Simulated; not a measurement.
# Simulated STM of Rh(110)-(1x3)-N, longbridge site

What would an STM show on Rh(110)-(1x3)-N, longbridge site at several biases?

Program: an electronic-structure code. Level of theory: plane-wave DFT, PBE-D3(BJ), built-in PAW, in the first sound run; inputs show where later runs differ. Results are calculated unless marked as measured.

## (1) Starting point

The cell holds 16 atoms: 15 Rh and 1 N. Its edges and angles: a = 11.400 Å, b = 2.687 Å, c = 23.427 Å, α = 90.0°, β = 90.0°, γ = 90.0°. Vacuum lies along c.

## (2) Relaxation

The structure is relaxed first, because levels and dipoles at a surface follow the positions of the outer atoms.

File input.yaml:

```yaml
crystal:
  lattice:
    - [11.4, 0.0, 0.0]
    - [0.0, 2.6870057685, 0.0]
    - [0.0, 0.0, 23.4268059139]
  atoms:
    - { symbol: Rh, position: [0.0, 0.0, 0.3628322201] }
    - { symbol: Rh, position: [0.33333333, 0.0, 0.3628322201] }
    - { symbol: Rh, position: [0.66666667, 0.0, 0.3628322201] }
    - { symbol: Rh, position: [0.16666667, 0.5, 0.4201811771] }
    - { symbol: Rh, position: [0.5, 0.5, 0.4201811771] }
    - { symbol: Rh, position: [0.83333333, 0.5, 0.4201811771] }
    - { symbol: Rh, position: [0.0, 0.0, 0.4775301341] }
    - { symbol: Rh, position: [0.33333333, 0.0, 0.4775301341] }
    - { symbol: Rh, position: [0.66666667, 0.0, 0.4775301341] }
    - { symbol: Rh, position: [0.16666667, 0.5, 0.534879091] }
    - { symbol: Rh, position: [0.5, 0.5, 0.534879091] }
    - { symbol: Rh, position: [0.83333333, 0.5, 0.534879091] }
    - { symbol: Rh, position: [0.0, 0.0, 0.592228048] }
    - { symbol: Rh, position: [0.33333333, 0.0, 0.592228048] }
    - { symbol: Rh, position: [0.66666667, 0.0, 0.592228048] }
    - { symbol: "N", position: [0.1666666667, 0.0, 0.6371677799] }
kpoints:
  mp_grid: { grid: [3, 10, 1] }
hamiltonian:
  xc: pbe
  dispersion: d3bj
scf:
  occupations: { method: fermi_dirac, width: 0.1 }
  convergence: { dr2_threshold: 1.0e-08 }
efield:
  axis: 3
  dipole_correction: true
  ramp_position: 0.97
  ramp_width: 0.06
relax:
  f_tol: 0.015
  max_steps: 90
  constraints: [{ sites: [0, 1, 2, 3, 4, 5] }]
output:
  write_potential: true
  write_density: true
  volumetric_format: npy
```

Run with:

```console
$ dft run input.yaml --threads 4 --pin off --max-ram 12288MiB --backend cpu --events-out ev --progress --plain --runs-dir out
```

Numbers of over 12 decimals in the logs are rounded to 6 here.

Output:

```text
Engine: dft, x86_64-unknown-linux-gnu
Pseudopotentials: kind: paw
Pseudopotential: Rh, paw, valence charge 17, recommended cutoff 420 eV (normal), Rh.paw
Pseudopotential: N, paw, valence charge 5, recommended cutoff 420 eV (normal), N.paw
Functional definition: PBE
  parameter kappa = 0.804
  parameter beta = 0.066725
  exchange = pbe_x(kappa = kappa, mu = beta*pi^2/3)
  correlation = pbe_c(beta = beta)
Crystal: 16 atoms, lattice volume = 717.607 Å³
Basis set: ecut = 420 eV, 14117 PW (Γ), exchange–correlation on 160×36×320 points (8 copies of the dense FFT grid, shifted against one another)
Bands: 156, of which v1, the nominal top of the filled ones, is band 130 counted from 1 (129 counted from 0)
Symmetry: 4 space group operations
Space group: Pmm2 (ITA 25), of the structure as read, at distance tolerance 9.0e-5 Å
k-points: 12 of 30
Non-local potential: Rh, projectors of the file, l = 0: 3, l = 1: 2, l = 2: 2, l = 3: 1
Non-local potential: N, projectors of the file, l = 0: 2, l = 1: 2, l = 2: 1
PAW form: soft (Blöchl's): semilocal exchange-correlation on the pseudo side does not see the compensation charge
PAW one-centre angular grid: Rh, 590 points (default); XC on 64 Gauss nodes
PAW one-centre angular grid: N, 110 points (default); XC on 64 Gauss nodes
Initial density: superposition of atomic densities (neutral atoms: chi_scale 0, normalization atom), corrected by the library's trained network
Initial wavefunctions: pseudopotential atomic-orbital guess
Functional: x = pbe(κ = 0.804, μ = 0.219515), c = pbe(β = 0.066725)
SCF iter   1: F=—  HF=-96423.096690 eV  |F-HF|=—  |Δ(HF+E_count)|=         —  Δρ=8.15e-3  dr2=1.11e0  ethr=1.77e-3  p=-0.122 e·Å  D=-3.08e-2 V/Å  ΔV_dip=0.72 eV  dr2_dipole=1.81e-2  V_vac-E_F(+/−)=5.10/4.38 eV  ⟨swp⟩=9.1  Hψ=8260  notcnv=0  defer=24
efield: sawtooth ramp at fractional position 0.9700 (set: `efield.ramp_position`, or a place that a band, a saddle search or an elastic batch's reference lends), width 0.0600; the density the first Hamiltonian is built on has a dipole p = -0.122 e·Å; the dipole correction subtracts the counter field D = -3.08e-2 V/Å, which shifts the + side's vacuum level by +0.72 eV against the − side's; the planar-averaged density in the ramp window peaks in size at 2.3e-5 e/Å³
preconditioner: auto → LDOS  [metal: Δε(μ)=0.008 eV  Ē_g=5.086 eV  σ=0.100 eV  W_gap=0.02  n_scr=112 (ndim 8)  ℏωp=16.4 eV  f_vac=0.629  D(μ)=28.65/eV (n_scr^D=222)  β→1.0]
SCF iter   2: F=—  HF=-96423.061105 eV  |F-HF|=—  |Δ(HF+E_count)|=   3.56e-2  Δρ=3.69e-3  dr2=5.96e-2  ethr=4.27e-4  p=-0.130 e·Å  D=-3.28e-2 V/Å  ΔV_dip=0.77 eV  dr2_dipole=8.28e-5  V_vac-E_F(+/−)=5.38/4.61 eV  ⟨swp⟩=2.2  Hψ=2246  notcnv=0  defer=51
SCF iter   3: F=—  HF=-96423.063121 eV  |F-HF|=—  |Δ(HF+E_count)|=   2.02e-3  Δρ=1.52e-3  dr2=1.88e-2  ethr=2.29e-5  p=-0.131 e·Å  D=-3.29e-2 V/Å  ΔV_dip=0.77 eV  dr2_dipole=3.01e-5  V_vac-E_F(+/−)=5.35/4.58 eV  ⟨swp⟩=3.1  Hψ=4395  notcnv=0  defer=51
SCF iter   4: F=—  HF=-96423.061641 eV  |F-HF|=—  |Δ(HF+E_count)|=   1.48e-3  Δρ=4.14e-4  dr2=1.91e-3  ethr=7.22e-6  p=-0.130 e·Å  D=-3.29e-2 V/Å  ΔV_dip=0.77 eV  dr2_dipole=6.62e-9  V_vac-E_F(+/−)=5.37/4.60 eV  ⟨swp⟩=2.2  Hψ=2619  notcnv=0  defer=51
SCF iter   5: F=—  HF=-96423.061894 eV  |F-HF|=—  |Δ(HF+E_count)|=   2.54e-4  Δρ=1.39e-4  dr2=2.45e-4  ethr=7.37e-7  p=-0.131 e·Å  D=-3.30e-2 V/Å  ΔV_dip=0.77 eV  dr2_dipole=3.75e-6  V_vac-E_F(+/−)=5.37/4.60 eV  ⟨swp⟩=2.1  Hψ=2590  notcnv=0  defer=51
SCF iter   6: F=—  HF=-96423.061964 eV  |F-HF|=—  |Δ(HF+E_count)|=   6.91e-5  Δρ=5.66e-5  dr2=5.35e-5  ethr=9.43e-8  p=-0.131 e·Å  D=-3.30e-2 V/Å  ΔV_dip=0.77 eV  dr2_dipole=1.02e-8  V_vac-E_F(+/−)=5.37/4.60 eV  ⟨swp⟩=2.0  Hψ=2647  notcnv=0  defer=51
SCF iter   7: F=—  HF=-96423.061505 eV  |F-HF|=—  |Δ(HF+E_count)|=   4.59e-4  Δρ=2.54e-5  dr2=8.70e-6  ethr=2.06e-8  p=-0.131 e·Å  D=-3.30e-2 V/Å  ΔV_dip=0.77 eV  dr2_dipole=1.51e-8  V_vac-E_F(+/−)=5.37/4.60 eV  ⟨swp⟩=2.1  Hψ=2668  notcnv=0  defer=51
SCF iter   8: F=—  HF=-96423.061758 eV  |F-HF|=—  |Δ(HF+E_count)|=   2.53e-4  Δρ=8.69e-6  dr2=9.13e-7  ethr=3.34e-9  p=-0.131 e·Å  D=-3.30e-2 V/Å  ΔV_dip=0.77 eV  dr2_dipole=1.20e-8  V_vac-E_F(+/−)=5.37/4.60 eV  ⟨swp⟩=2.0  Hψ=2636  notcnv=0  defer=51
SCF iter   9: F=—  HF=-96423.061762 eV  |F-HF|=—  |Δ(HF+E_count)|=   4.17e-6  Δρ=3.07e-6  dr2=1.29e-7  ethr=3.51e-10  p=-0.131 e·Å  D=-3.30e-2 V/Å  ΔV_dip=0.77 eV  dr2_dipole=6.80e-10  V_vac-E_F(+/−)=5.37/4.60 eV  ⟨swp⟩=2.0  Hψ=2736  notcnv=0  defer=51
SCF iter  10: F=—  HF=-96423.061762 eV  |F-HF|=—  |Δ(HF+E_count)|=   6.61e-7  Δρ=1.32e-6  dr2=2.16e-8  ethr=4.95e-11  p=-0.131 e·Å  D=-3.30e-2 V/Å  ΔV_dip=0.77 eV  dr2_dipole=3.25e-10  V_vac-E_F(+/−)=5.37/4.60 eV  ⟨swp⟩=2.2  Hψ=2692  notcnv=0  defer=51
SCF iter  11: F=-96423.061763 eV  HF=-96423.061762 eV  |F-HF|=5.70e-8  |Δ(HF+E_count)|=   4.77e-8  Δρ=5.59e-7  dr2=4.58e-9  ethr=3.85e-12  p=-0.131 e·Å  D=-3.30e-2 V/Å  ΔV_dip=0.77 eV  dr2_dipole=1.40e-10  V_vac-E_F(+/−)=5.37/4.60 eV  ⟨swp⟩=9.0  Hψ=12383  notcnv=0
SCF 1 converged in 11 iterations: F = -96423.061763 eV  dr2 = 4.58e-9
  greatest PAW one-centre occupation: 1.000 electrons in one spin orbital (limit 2), on the Rh atom at site 7 (counted from 0), in its partial waves of l = 0
relax step   1: F+E_penalty+E_count = -96423.06176255 eV  Δ(F+E_penalty+E_count) = +0.000e0 eV  max|allowed force component| = 2.698e0 eV/Å  Δτ_max = 0.0000 Å  (11 SCF iters, accepted)
Initial density: handed on by an earlier stage of this run
Initial wavefunctions: those handed on with the density
iter 1 solved again at ethr=9.38e-4 eV; its pass at ethr=3.10e-3 eV (dr2=2.44e0 eV) is discarded
SCF iter   1: F=—  HF=-96424.025970 eV  |F-HF|=—  |Δ(HF+E_count)|=         —  Δρ=1.30e-2  dr2=2.17e0  ethr=9.38e-4  p=-0.131 e·Å  D=-3.30e-2 V/Å  ΔV_dip=0.77 eV  dr2_dipole=2.86e-1  V_vac-E_F(+/−)=5.36/4.59 eV  ⟨swp⟩=1.0  Hψ=6055  notcnv=0  defer=55
efield: sawtooth ramp at fractional position 0.9700 (set: `efield.ramp_position`, or a place that a band, a saddle search or an elastic batch's reference lends), width 0.0600; the density the first Hamiltonian is built on has a dipole p = -0.131 e·Å; the dipole correction subtracts the counter field D = -3.30e-2 V/Å, which shifts the + side's vacuum level by +0.77 eV against the − side's; the planar-averaged density in the ramp window peaks in size at 4.1e-6 e/Å³
preconditioner: auto → LDOS  [metal: Δε(μ)=0.012 eV  Ē_g=5.211 eV  σ=0.100 eV  W_gap=0.03  n_scr=112 (ndim 8)  ℏωp=16.4 eV  f_vac=0.633  D(μ)=28.27/eV (n_scr^D=220)  β→1.0]
[...]
relax step   7: F+E_penalty+E_count = -96424.35854483 eV  Δ(F+E_penalty+E_count) = -4.492e-3 eV  max|allowed force component| = 6.274e-2 eV/Å  Δτ_max = 0.0253 Å  (9 SCF iters, accepted)
SCF iter   1: F=—  HF=-96424.359746 eV  |F-HF|=—  |Δ(HF+E_count)|=         —  Δρ=7.14e-4  dr2=1.56e-3  ethr=1.92e-5  p=-0.087 e·Å  D=-2.20e-2 V/Å  ΔV_dip=0.51 eV  dr2_dipole=1.55e-5  V_vac-E_F(+/−)=5.11/4.60 eV  ⟨swp⟩=2.0  Hψ=3358  notcnv=0  defer=50
efield: sawtooth ramp at fractional position 0.9700 (set: `efield.ramp_position`, or a place that a band, a saddle search or an elastic batch's reference lends), width 0.0600; the density the first Hamiltonian is built on has a dipole p = -0.087 e·Å; the dipole correction subtracts the counter field D = -2.20e-2 V/Å, which shifts the + side's vacuum level by +0.51 eV against the − side's; the planar-averaged density in the ramp window peaks in size at 1.8e-6 e/Å³
preconditioner: auto → LDOS  [metal: Δε(μ)=0.005 eV  Ē_g=5.297 eV  σ=0.100 eV  W_gap=0.01  n_scr=112 (ndim 8)  ℏωp=16.4 eV  f_vac=0.633  D(μ)=27.89/eV (n_scr^D=216)  β→1.0]
SCF iter   2: F=—  HF=-96424.359474 eV  |F-HF|=—  |Δ(HF+E_count)|=   2.73e-4  Δρ=3.35e-4  dr2=4.73e-4  ethr=5.99e-7  p=-0.089 e·Å  D=-2.25e-2 V/Å  ΔV_dip=0.53 eV  dr2_dipole=1.01e-5  V_vac-E_F(+/−)=5.13/4.60 eV  ⟨swp⟩=3.0  Hψ=3965  notcnv=0  defer=50
SCF iter   3: F=—  HF=-96424.359398 eV  |F-HF|=—  |Δ(HF+E_count)|=   7.54e-5  Δρ=8.46e-5  dr2=6.75e-5  ethr=1.82e-7  p=-0.088 e·Å  D=-2.23e-2 V/Å  ΔV_dip=0.52 eV  dr2_dipole=8.42e-7  V_vac-E_F(+/−)=5.12/4.60 eV  ⟨swp⟩=2.1  Hψ=3258  notcnv=0  defer=50
SCF iter   4: F=—  HF=-96424.358878 eV  |F-HF|=—  |Δ(HF+E_count)|=   5.20e-4  Δρ=2.94e-5  dr2=1.11e-5  ethr=2.60e-8  p=-0.089 e·Å  D=-2.24e-2 V/Å  ΔV_dip=0.52 eV  dr2_dipole=6.19e-8  V_vac-E_F(+/−)=5.12/4.60 eV  ⟨swp⟩=3.0  Hψ=3460  notcnv=0  defer=50
SCF iter   5: F=—  HF=-96424.359106 eV  |F-HF|=—  |Δ(HF+E_count)|=   2.28e-4  Δρ=1.19e-5  dr2=1.98e-6  ethr=4.25e-9  p=-0.089 e·Å  D=-2.24e-2 V/Å  ΔV_dip=0.52 eV  dr2_dipole=1.13e-7  V_vac-E_F(+/−)=5.12/4.60 eV  ⟨swp⟩=2.1  Hψ=2664  notcnv=0  defer=50
SCF iter   6: F=—  HF=-96424.359109 eV  |F-HF|=—  |Δ(HF+E_count)|=   2.80e-6  Δρ=5.99e-6  dr2=4.43e-7  ethr=7.62e-10  p=-0.089 e·Å  D=-2.24e-2 V/Å  ΔV_dip=0.52 eV  dr2_dipole=1.86e-8  V_vac-E_F(+/−)=5.12/4.60 eV  ⟨swp⟩=2.0  Hψ=2542  notcnv=0  defer=50
SCF iter   7: F=—  HF=-96424.359110 eV  |F-HF|=—  |Δ(HF+E_count)|=   1.04e-6  Δρ=2.13e-6  dr2=6.31e-8  ethr=1.70e-10  p=-0.089 e·Å  D=-2.24e-2 V/Å  ΔV_dip=0.52 eV  dr2_dipole=6.13e-12  V_vac-E_F(+/−)=5.12/4.60 eV  ⟨swp⟩=2.1  Hψ=2658  notcnv=0  defer=50
SCF iter   8: F=—  HF=-96424.359110 eV  |F-HF|=—  |Δ(HF+E_count)|=   2.45e-7  Δρ=9.60e-7  dr2=1.16e-8  ethr=2.43e-11  p=-0.089 e·Å  D=-2.24e-2 V/Å  ΔV_dip=0.52 eV  dr2_dipole=5.60e-11  V_vac-E_F(+/−)=5.12/4.60 eV  ⟨swp⟩=1.9  Hψ=2358  notcnv=0  defer=50
SCF iter   9: F=-96424.359110 eV  HF=-96424.359110 eV  |F-HF|=2.21e-8  |Δ(HF+E_count)|=   1.10e-7  Δρ=2.87e-7  dr2=1.46e-9  ethr=3.85e-12  p=-0.089 e·Å  D=-2.24e-2 V/Å  ΔV_dip=0.52 eV  dr2_dipole=4.41e-11  V_vac-E_F(+/−)=5.12/4.60 eV  ⟨swp⟩=8.9  Hψ=11952  notcnv=0
SCF 8 converged in 9 iterations: F = -96424.359110 eV  dr2 = 1.46e-9
relax step   8: F+E_penalty+E_count = -96424.35911031 eV  Δ(F+E_penalty+E_count) = -5.655e-4 eV  max|allowed force component| = 1.046e-2 eV/Å  Δτ_max = 0.0137 Å  (9 SCF iters, accepted)
NSCF: frozen V_eff on 12 k-points
the band table was solved once a step of the walk had ended and its energy, with any forces and stress, was formed, with the checks that follow a solve (8523 applications of the Hamiltonian). They found nothing against the state; the energy, forces and stress were not computed again (output.eigenvalues in the input reference)
SCF converged after 9 iterations
Free energy (F): -96424.359110 eV
Harris-Foulkes:  -96424.359110 eV  (|F-HF|=2.21e-8)
Internal energy: -96423.449260 eV  (E = F + TS)
E sigma→0 (E₀):  -96423.904185 eV
Entropy (-TS):   -0.909850 eV (-56.866 meV/atom)
Fermi energy:    3.102851 eV
Dipole field:    D = -0.022373 V/Å  (p = -0.088726 e·Å, saw-weighted, corrected)
Work function:   Φ+ = 5.1248 eV   Φ− = 4.6007 eV
Levels:          The Fermi level and band energies are counted from a zero that moves with the ramp; work functions are not
--- Per-component energies (eV) ---
  E_band       = -6144.095195
  E_kinetic    = 8712.744823
  E_local      = -416905.304063  (includes V_loc(G=0)·N_el)
  E_nonlocal   = 5383.429934
  E_hartree    = 202497.938649
  E_xc         = -3373.008458
  E_vxc        = -4233.158596  (∫ρ·V_xc dr)
  E_paw        = -53936.704325  (= ΣΔE_a)
  E_vpaw       = -4094.990710  (= ΣTr[D̂ρ^β])
  E_aug_tail   = 0.013035  (compensation charges beyond the density's cutoff)
  E_efield     = 0.000993  (sawtooth field / dipole correction)
  E_vefield    = -2.705954  (∫n·V_field dr)
  E_ewald      = 161204.062515
  E_disp       = -6.622363  (pairwise vdW)
  E_smearing   = -0.909850  (= −TS)
  E_closure    = -0.000000  (closes the sum)
  Σ components = -96424.359110   (vs F -96424.359110, Δ=0.00e0)
--- Forces (eV/Å), atoms counted from 1 ---
  atom   1  Rh     0.01821610    -0.00000000     0.77432437
  atom   2  Rh    -0.01821610     0.00000000     0.77432437
  atom   3  Rh    -0.00000000    -0.00000000     0.80366325
  atom   4  Rh    -0.00000000    -0.00000000    -1.30060389
  atom   5  Rh     0.18237240    -0.00000000    -0.52966832
  atom   6  Rh    -0.18237240     0.00000000    -0.52966832
  atom   7  Rh     0.00457278    -0.00000000     0.00092934
  atom   8  Rh    -0.00457278     0.00000000     0.00092934
  atom   9  Rh    -0.00000000    -0.00000000     0.00918535
  atom  10  Rh    -0.00000000    -0.00000000    -0.00283549
  atom  11  Rh     0.00512205     0.00000000    -0.00036664
  atom  12  Rh    -0.00512205    -0.00000000    -0.00036664
  atom  13  Rh     0.00441015     0.00000000     0.00312622
  atom  14  Rh    -0.00441015     0.00000000     0.00312622
  atom  15  Rh    -0.00000000    -0.00000000     0.00435812
  atom  16  N     -0.00000000    -0.00000000    -0.01045636
  max |Σ_I F_I| component: 9.06e-7 eV/Å
--- Band table (eV; the first three rows and the last of 12) ---
  k-point 0: bands = [... 126 lower, 2.7009, 2.7122, 2.7768, 2.8446, 3.0160, 3.0611, 3.1031, 3.2941, ... 22 higher]
  k-point 1: bands = [... 126 lower, 2.6218, 2.7174, 2.7745, 2.8483, 2.8679, 3.0285, 3.0532, 3.1826, ... 22 higher]
  k-point 2: bands = [... 126 lower, 2.5615, 2.5983, 2.6588, 2.7883, 2.8652, 2.9640, 2.9992, 3.1647, ... 22 higher]
  k-point 11: bands = [... 126 lower, 3.5217, 3.6293, 3.6380, 3.6663, 3.7540, 3.7910, 3.7943, 3.8302, ... 22 higher]
--- Relaxed structure (8 steps of the walk, 8 accepted, 0 SCFs on fresh bases) ---
  F+E_penalty+E_count = -96424.35911031 eV   max|allowed force component| = 1.046e-2 eV/Å
  atoms:
    - { symbol: Rh, position: [1.666666665789407e-9, 0.0, 0.3628322201] }
    - { symbol: Rh, position: [0.333333, 0.0, 0.3628322201] }
    - { symbol: Rh, position: [0.666667, 0.0, 0.3628322201] }
    - { symbol: Rh, position: [0.166667, 0.500000, 0.420181] }
    - { symbol: Rh, position: [0.500000, 0.500000, 0.420181] }
    - { symbol: Rh, position: [0.833333, 0.500000, 0.420181] }
    - { symbol: Rh, position: [-0.00443851, 1.04533217361236e-18, 0.476337] }
    - { symbol: Rh, position: [0.337772, -1.0453321736123589e-18, 0.476337] }
    - { symbol: Rh, position: [0.666667, 0, 0.475960] }
    - { symbol: Rh, position: [0.166667, 0.500000, 0.527370] }
    - { symbol: Rh, position: [0.495679, 0.500000, 0.539353] }
    - { symbol: Rh, position: [0.837654, 0.500000, 0.539353] }
    - { symbol: Rh, position: [0.021417, -5.044097353520465e-18, 0.593978] }
    - { symbol: Rh, position: [0.311916, 5.044097353520472e-18, 0.593978] }
    - { symbol: Rh, position: [0.666667, 0, 0.587007] }
    - { symbol: N, position: [0.166667, 0, 0.627061] }
```

The job ended after 3.9 min (4 threads of AMD EPYC 7R13 (Zen 3), shared host; peak memory 2.6 GiB; 15 min of CPU time).

The steps of the relaxation:

```csv
step,energy less that of the first step (eV),largest force component (eV/Å)
1,0.0000,2.6976
2,-0.8486,1.7206
3,-1.2280,0.9271
4,-1.2760,0.1296
5,-1.2857,0.2018
6,-1.2923,0.1610
7,-1.2968,0.0627
8,-1.2973,0.0105
```

The run keeps the 4 symmetry operations that it works with, so distortions that break them were not tested.

The atoms that moved most (Å):

| atom | dx | dy | dz | length |
| --- | --- | --- | --- | --- |
| Rh13 | 0.244 | 0.000 | 0.041 | 0.248 |
| Rh14 | -0.244 | 0.000 | 0.041 | 0.248 |
| N16 | 0.000 | 0.000 | -0.237 | 0.237 |
| Rh10 | 0.000 | 0.000 | -0.176 | 0.176 |
| Rh15 | 0.000 | 0.000 | -0.122 | 0.122 |
| Rh12 | 0.049 | 0.000 | 0.105 | 0.116 |
| Rh11 | -0.049 | 0.000 | 0.105 | 0.116 |
| Rh8 | 0.051 | 0.000 | -0.028 | 0.058 |

Numbers from this step:

```
energy at zero smearing        : -96423.9042 eV
work function, upper face      : 5.125 eV
work function, lower face      : 4.601 eV
dipole along the normal        : -0.08873 e·Å
step between the vacuum levels : 0.5241 eV
```

The relaxation took 8 steps and lowered the energy by 1.3 eV; the largest force on the free atoms ends at 0.010 eV/Å.

The work function of the upper face is 5.12 eV.

(Continued in part 2 of 4.)

[Logs are printed without paths, hosts, clocks, repeated set-up lines and the standing remarks that a program may print on its own settings, such as how far it seeks lower states.]

[Hosts, paths, dates, database ids (printed as entryN), source tags and the programs' standing remarks are cut or masked in the printed files.]
